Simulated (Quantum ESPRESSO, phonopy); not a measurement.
## AlIn (hypothetical): highest at Gamma without the LO-TO term against volume, fitted and tested on a withheld row

System: AlIn (hypothetical), 1 Al and 1 In in the cell, space group Fm-3m. From the study “AlIn (hypothetical, Fm-3m): a volume series of phonon spectra”.

Method: DFT PBE, scalar-relativistic, plane waves, SSSP efficiency pseudopotentials (Quantum ESPRESSO 7.5). Settings shared by all rows: cutoff 45 Ry. Imaginary modes appear at V/V0 = 0.97, 0.985, 1, 1.015, 1.03 and 1.05, so too few stable volumes remain for a free-energy fit. The printed pressures lie 0.23 GPa below −dE/dV of the same runs on average, in a series that spans 3.5 GPa: energy and stress disagree, as they do when the basis is incomplete, so the pressures are not converged. The supercell is small, so only a few wavevectors are exact. In a metal soft modes also hang on the k-mesh and the smearing, which were not converged here.

Computed values, one withheld:

```tsv
volume (Å³/atom)	highest at Gamma without the LO-TO term (cm⁻¹)
23.277	210.49
23.637	204.64
23.997	199.01
24.357	?
24.717	188.24
25.197	181.39
```

**Question.** Fit the rows given and predict the highest at Gamma without the LO-TO term at volume = 24.357 Å³/atom.

**Law.** A mode with a constant Grüneisen parameter γ obeys ln ω = const − γ ln V, a straight line in u = ln(V/24.357). In symbols, ln ω = c0 + c1 u, with highest at Gamma without the LO-TO term in cm⁻¹.

**Fit.** Least squares on 5 rows: the means are -0.0083344 for u and 5.28048 for ln ω; the sums about the means are Sxx = 0.00419663 and Sxy = -0.0078791. So c1 = Sxy/Sxx = -1.8775 and c0 = 5.28048 − c1 × (-0.0083344) = 5.26483.

```tsv
volume (Å³/atom)	u	ln ω	computed	fit	computed − fit
23.277	-0.045354	5.3494	210.49	210.605	-0.115
23.637	-0.030006	5.3213	204.64	204.622	0.018
23.997	-0.01489	5.2934	199.01	198.897	0.113
24.717	0.014672	5.2377	188.24	188.158	0.082
25.197	0.033906	5.2006	181.39	181.485	-0.095
```

The slope gives γ = −c1 = 1.88: the frequency falls as the cell expands.

**Prediction.** At volume = 24.357 Å³/atom, u = 0, the fit gives ln ω = 5.2648, so the law predicts 193.413 cm⁻¹. The computed value is 193.54 cm⁻¹, 0.127 above the prediction (0.1 % of it). The row lies between fitted rows, so this is an interpolation.

Measured cost of this study's runs, whether or not they are used above (Quantum ESPRESSO's pw.x, PBE, AlIn, cutoff 45 Ry), on shared hosts:

| run | atoms | k-mesh | supercell | hardware | runs | wall time |
| --- | --- | --- | --- | --- | --- | --- |
| SCF | 2 | 6×6×6 | – | 8 MPI ranks of Arm Neoverse V2 | 1 | 2.5 s |
| cell relaxation | 2 | 12×12×12 | – | 8 MPI ranks of Arm Neoverse V2 | 1 | 35 s |
| SCF | 2 | 12×12×12 | – | 8 MPI ranks of Arm Neoverse V2 | 6 | 7.5 to 10 s each |
| SCF | 16 in the unit cell | 5×5×5 | 2×2×2 | 4 MPI ranks of Arm Neoverse V2 | 7 | 7.7 to 8.5 min each |

[Logs are printed without paths, hosts, clocks, repeated set-up lines and the standing remarks that a program may print on its own settings, such as how far it seeks lower states.]

[Hosts, paths, dates, database ids (printed as entryN), source tags and the programs' standing remarks are cut or masked in the printed files.]

[A step with changed settings may run another functional than the one named; its input shows which.]
